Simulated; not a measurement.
# Te on Al(100): change of the work function, part 2 of 2

Wanted: Δφ(θ) for Te/Al(100), starting from the hollow site.

Plane-wave DFT, PBE, built-in PAW.

So far, work function, upper face (eV): step 2 (the clean slab) 4.32; step 4 (37 atoms, coverage 0.111 ML, cell 3x3) 4.26; step 5 (17 atoms, coverage 0.25 ML, cell 2x2) 4.19; step 6 (18 atoms, coverage 0.5 ML, cell 2x2) 4.05; step 7 (5 atoms, coverage 1 ML, cell 1x1) 4.59.

## (9) The slab at 0.25 ML, atoms frozen

This step: plane-wave DFT, PBE, built-in PAW.

System of this step: Te/Al(100). The cell holds 17 atoms: 16 Al and 1 Te. Cell: a = 5.728 Å, b = 5.728 Å, c = 26.021 Å, α = 90.0°, β = 90.0°, γ = 90.0°. Vacuum lies along c.

To see where the charge goes, the covered slab, the bare substrate and the adsorbate layer are each run at the same frozen positions and on the same grid.

input.yaml

```yaml
crystal:
  lattice:
    - [5.7275649276, 0.0, 0.0]
    - [0.0, 5.7275649276, 0.0]
    - [0.0, 0.0, 26.0212312337]
  atoms:
    - { symbol: Al, position: [0.25, 0.25, 0.3458714124] }
    - { symbol: Al, position: [0.0, 0.0, 0.4236924802] }
    - { symbol: Al, position: [0.25, 0.25, 0.5064858083] }
    - { symbol: Al, position: [-0.0115339024, -0.0115339024, 0.5839518157] }
    - { symbol: Al, position: [0.25, 0.75, 0.3458714124] }
    - { symbol: Al, position: [0.0, 0.5, 0.4236924802] }
    - { symbol: Al, position: [0.25, 0.75, 0.5073889682] }
    - { symbol: Al, position: [-0.0115339024, 0.5115339024, 0.5839518157] }
    - { symbol: Al, position: [0.75, 0.25, 0.3458714124] }
    - { symbol: Al, position: [0.5, 0.0, 0.4236924802] }
    - { symbol: Al, position: [0.75, 0.25, 0.5073889682] }
    - { symbol: Al, position: [0.5115339024, -0.0115339024, 0.5839518157] }
    - { symbol: Al, position: [0.75, 0.75, 0.3458714124] }
    - { symbol: Al, position: [0.5, 0.5, 0.4236924802] }
    - { symbol: Al, position: [0.75, 0.75, 0.4993232275] }
    - { symbol: Al, position: [0.5115339024, 0.5115339024, 0.5839518157] }
    - { symbol: Te, position: [0.25, 0.25, 0.6568098091] }
kpoints:
  mp_grid: { grid: [5, 5, 1] }
hamiltonian:
  xc: pbe
scf:
  occupations: { method: fermi_dirac, width: 0.1 }
  convergence: { dr2_threshold: 1.0e-08 }
efield:
  axis: 3
  dipole_correction: true
  ramp_position: 0.97
  ramp_width: 0.06
output:
  write_potential: true
  write_density: true
  volumetric_format: npy
```

On the command line:

```
> dft run input.yaml --threads 4 --pin off --max-ram 6144MiB --backend cpu --events-out ev --progress --plain --runs-dir out
```

Elapsed: 8.1 s, on 4 threads of Arm Neoverse V2, shared host; peak memory 1.2 GiB; 31 s of CPU time.

This step gave:

| Item | Value |
| --- | --- |
| energy at zero smearing | -15577.2786 eV |
| work function, upper face | 4.187 eV |
| work function, lower face | 4.299 eV |
| dipole along the normal | 0.02032 e·Å |
| step between the vacuum levels | -0.1121 eV |

The work function of the upper face is 4.19 eV.

## (10) The substrate of the 0.25 ML cell alone

System of this step: Te/Al(100), substrate alone, atoms held. The cell holds 16 atoms: 16 Al. Cell: a = 5.728 Å, b = 5.728 Å, c = 26.021 Å, α = 90.0°, β = 90.0°, γ = 90.0°. Vacuum lies along c.

The second part, atoms unmoved.

Changes to input.yaml since step 9:

```diff
@@ -22,3 +22,2 @@
     - { symbol: Al, position: [0.5115339024, 0.5115339024, 0.5839518157] }
-    - { symbol: Te, position: [0.25, 0.25, 0.6568098091] }
 kpoints:
```

Run time: 6 s. Hardware: 4 threads; peak memory 1.1 GiB.

Numbers from this step:

```
energy at zero smearing        : -8595.9222 eV
work function, upper face      : 4.301 eV
work function, lower face      : 4.324 eV
dipole along the normal        : 0.004052 e·Å
step between the vacuum levels : -0.02235 eV
```

The work function of the upper face is 4.30 eV.

## (11) The adsorbate layer of the 0.25 ML cell alone

System of this step: Te/Al(100), adsorbate layer alone, atoms held. The cell holds 1 atom: 1 Te. Its edges and angles: a = 5.728 Å, b = 5.728 Å, c = 26.021 Å, α = 90.0°, β = 90.0°, γ = 90.0°. Vacuum lies along c.

The third part; a free layer of atoms may carry a moment, so spin is on.

input.yaml, the sections that differ from step 10:

```yaml
crystal:
  lattice:
    - [5.7275649276, 0.0, 0.0]
    - [0.0, 5.7275649276, 0.0]
    - [0.0, 0.0, 26.0212312337]
  atoms:
    - { symbol: Te, position: [0.25, 0.25, 0.6568098091], spin: 1.0 }
magnetization:
  spin_polarized: true
# kpoints, hamiltonian, scf, efield, output: as in step 10
```

Run time: 8.1 s. Hardware: 4 threads; peak memory 0.86 GiB.

This step gave:

- energy at zero smearing: -6977.6035 eV
- total moment: 2.000 μB
- site moments: 1.950 μB
- work function, upper face: 5.278 eV
- dipole along the normal: 4.39e-7 e·Å

Site moment by atom:

```csv
atom,site moment (μB)
Te1,1.95
```

The free layer carries a moment of 2.0 μB a cell.

## (12) Where the charge went at 0.25 ML

This step: plane-wave DFT, PBE, built-in PAW; density difference on adsorption.

The densities of the parts are taken from that of the whole and averaged over planes; the first moment of what is left gives the step in the potential.

Numbers from this step:

* largest charge moved: -0.002040 e/Å²
* potential step from the moved charge: -0.09012 eV

Planar mean, whole system less its parts. Electron density difference against z:

```csv
z (Å),electron density difference (e/Å³)
4.0,-1.4e-7
4.5,-5.7e-7
5.0,-2.0e-6
5.5,-6.1e-6
6.0,-1.7e-5
6.5,-3.8e-5
7.0,-6.7e-5
7.5,-3.0e-5
8.0,1.9e-4
8.5,1.8e-4
9.0,-9.7e-5
9.5,-4.6e-4
10.0,-5.4e-5
10.5,7.6e-4
11.0,3.0e-4
11.5,-7.8e-4
12.0,-2.8e-4
12.5,7.5e-4
13.0,-3.3e-4
13.5,-9.5e-4
14.0,0.00146
14.5,0.00245
15.0,-0.00301
15.5,-0.00430
16.0,0.00283
16.5,0.00349
17.0,-6.2e-4
17.5,-0.00129
18.0,4.6e-4
18.5,-2.9e-4
19.0,-2.3e-4
19.5,-9.0e-5
20.0,-2.8e-5
20.5,-7.6e-6
21.0,-1.8e-6
21.5,-3.4e-7
```

The electrons moved below z oscillates, so the rows of the table below give means over windows of 2.02 Å about each position, cut where the curve ends. Its maxima inside the range that stand out by 2 % of the span (Å: e/Å²): 8.8: 1.1e-4, 11.0: 3.4e-4, 12.9: 2.2e-4, 14.7: 0.00138, 16.9: 0.00112, 18.2: 3.0e-4. Its minima: 7.5: -8.0e-5, 10.0: -2.2e-4, 12.0: -1.9e-4, 13.7: -4.0e-4, 15.8: -0.00204, 17.6: 1.0e-4.

Planar mean, whole system less its parts. Electrons moved below z against z; means over each step:

```csv
z (Å),electrons moved below z (e/Å²)
3.03,-8.1e-9
5.05,-2.3e-6
7.07,-4.6e-5
9.09,-1.5e-5
11.11,6.6e-5
13.13,-7.2e-5
15.15,-2.1e-4
17.17,4.2e-4
19.19,1.0e-4
21.21,8.4e-7
23.23,4.0e-8
```

## (13) A changed input

This step: plane-wave DFT, PBE, built-in PAW.

System of this step: Te/Al(100). The cell holds 5 atoms: 4 Al and 1 Te. Its edges and angles: a = 2.864 Å, b = 2.864 Å, c = 26.021 Å, α = 90.0°, β = 90.0°, γ = 90.0°. Vacuum lies along c.

A run with a changed input: it repeats the earlier run at 1 ML with scf.eigensolver.kind to davidson, basis.precision to f64 and kpoints.mp_grid.grid from [10, 10, 1] to [3, 3, 1].

input.yaml

```yaml
crystal:
  lattice:
    - [2.8637824638, 0.0, 0.0]
    - [0.0, 2.8637824638, 0.0]
    - [0.0, 0.0, 26.0212312337]
  atoms:
    - { symbol: Al, position: [0.5, 0.5, 0.3458714124] }
    - { symbol: Al, position: [0.0, 0.0, 0.4236924802] }
    - { symbol: Al, position: [0.5, 0.5, 0.5045832398] }
    - { symbol: Al, position: [0.0, 0.0, 0.5843690636] }
    - { symbol: Te, position: [0.5, 0.5, 0.6541285876] }
kpoints:
  mp_grid: { grid: [3, 3, 1] }
hamiltonian:
  xc: pbe
scf:
  occupations: { method: fermi_dirac, width: 0.1 }
  convergence: { dr2_threshold: 1.0e-08 }
  eigensolver: { kind: davidson }
efield:
  axis: 3
  dipole_correction: true
  ramp_position: 0.97
  ramp_width: 0.06
relax:
  f_tol: 0.02
  max_steps: 60
  constraints: [{ sites: [0, 1] }]
output:
  bader: true
  write_potential: true
  write_density: true
  volumetric_format: npy
basis:
  precision: f64
```

It took 11 s on 4 threads; peak memory 0.38 GiB; 41 s of CPU time.

```csv
quantity,this run,earlier run,difference
"work function, upper face (eV)",4.253,4.591,-0.34
dipole along the normal (e·Å),8.30e-4,-0.01231,0.013
```

What moves beyond 0.01 in its unit (for the dipole 0.5 % and 5e-5 e·Å): dipole along the normal (+0.0131 e·Å) and work function, upper face (-0.337 eV).

The change shows in the results, which are not taken further.

## (14) A changed input: efield.ramp_width = 0.15

System of this step: Al(100). The cell holds 4 atoms: 4 Al. Cell: a = 2.864 Å, b = 2.864 Å, c = 24.075 Å, α = 90.0°, β = 90.0°, γ = 90.0°. Vacuum lies along c.

Another changed input: it repeats the earlier run at 0 ML with efield.ramp_width from 0.06 to 0.15.

input.yaml

```yaml
crystal:
  lattice:
    - [2.8637824638, 0.0, 0.0]
    - [0.0, 2.8637824638, 0.0]
    - [0.0, 0.0, 24.075]
  atoms:
    - { symbol: Al, position: [0.5, 0.5, 0.3738317757] }
    - { symbol: Al, position: [0.0, 0.0, 0.4579439252] }
    - { symbol: Al, position: [0.5, 0.5, 0.5420560748] }
    - { symbol: Al, position: [0.0, 0.0, 0.6261682243] }
kpoints:
  mp_grid: { grid: [10, 10, 1] }
hamiltonian:
  xc: pbe
scf:
  occupations: { method: fermi_dirac, width: 0.1 }
  convergence: { dr2_threshold: 1.0e-08 }
efield:
  axis: 3
  dipole_correction: true
  ramp_position: 0.97
  ramp_width: 0.15
relax:
  f_tol: 0.02
  max_steps: 60
  constraints: [{ sites: [0, 1] }]
output:
  write_potential: true
  write_density: true
  volumetric_format: npy
```

Wall time 3.1 s (4 threads); peak memory 0.38 GiB.

Step by step:

```csv
step,energy less that of the first step (eV),largest force component (eV/Å)
1,0.0000,0.1720
2,-0.0144,0.0623
3,-0.0170,0.0152
```

The run keeps the 8 symmetry operations that it works with, so distortions that break them were not tested.

The atoms that moved most (Å):

```csv
atom,dx,dy,dz,length
Al4,0.000,0.000,0.131,0.131
Al3,0.000,0.000,0.080,0.080
```

Final coordinates:

```
Al
1.0
     2.86378    0.00000    0.00000
     0.00000    2.86378    0.00000
     0.00000    0.00000   24.07500
Al
4
Direct
  0.50000 0.50000 0.37383
  0.00000 0.00000 0.45794
  0.50000 0.50000 0.54537
  0.00000 0.00000 0.63161
```

Numbers from this step:

```yaml
energy_at_zero_smearing: -2149.0063 eV
work_function_upper_face: 4.315 eV
dipole_along_the_normal: 7.07e-4 e·Å
```

```csv
quantity,this run,earlier run,difference
"work function, upper face (eV)",4.315,4.315,1.4e-5
dipole along the normal (e·Å),7.07e-4,7.08e-4,-5.3e-7
```

Nothing in the table moves by 0.01 in its unit (for the dipole 0.5 % and 5e-5 e·Å).

## (15) Summary of results

```
work function of the clean face                                                           : 4.32 eV
work function at 0.062 ML                                                                 : 4.27 eV
work function at 0.11 ML                                                                  : 4.26 eV
work function at 0.25 ML                                                                  : 4.19 eV
work function at 0.5 ML                                                                   : 4.05 eV
work function at 1 ML                                                                     : 4.59 eV
dipole per adsorbate at 0.062 ML, positive end outwards                                   : 0.07 D
step of the potential from the moved charge at 0.25 ML, upper less lower side, atoms held : -0.0901 eV
```

At the lowest coverage Te changes the work function of Al(100) by under 0.15 eV, within the error of so thin a slab; the largest change, +0.28 eV, comes at higher coverage. The work function passes a minimum near 0.5 ML among the coverages run and rises again. At the highest coverage the adsorbates are pressed to about 2.9 Å, closer than unbonded atoms of this kind usually come, so a real layer may not reach it. The slab has 4 layers, at the tabulated experimental lattice constant, one starting site was run, and quantum-size effects of a slab this thin can reach one or two tenths of an eV.

[Logs are printed without paths, hosts, clocks, repeated set-up lines and the standing remarks that a program may print on its own settings, such as how far it seeks lower states.]

[Hosts, paths, dates, database ids (printed as entryN), source tags and the programs' standing remarks are cut or masked in the printed files.]

[Maps of the electrostatic potential energy from the program leave out the sawtooth potential of an applied field or a dipole correction, so their vacuum need not be flat; planar profiles and work functions include it.]
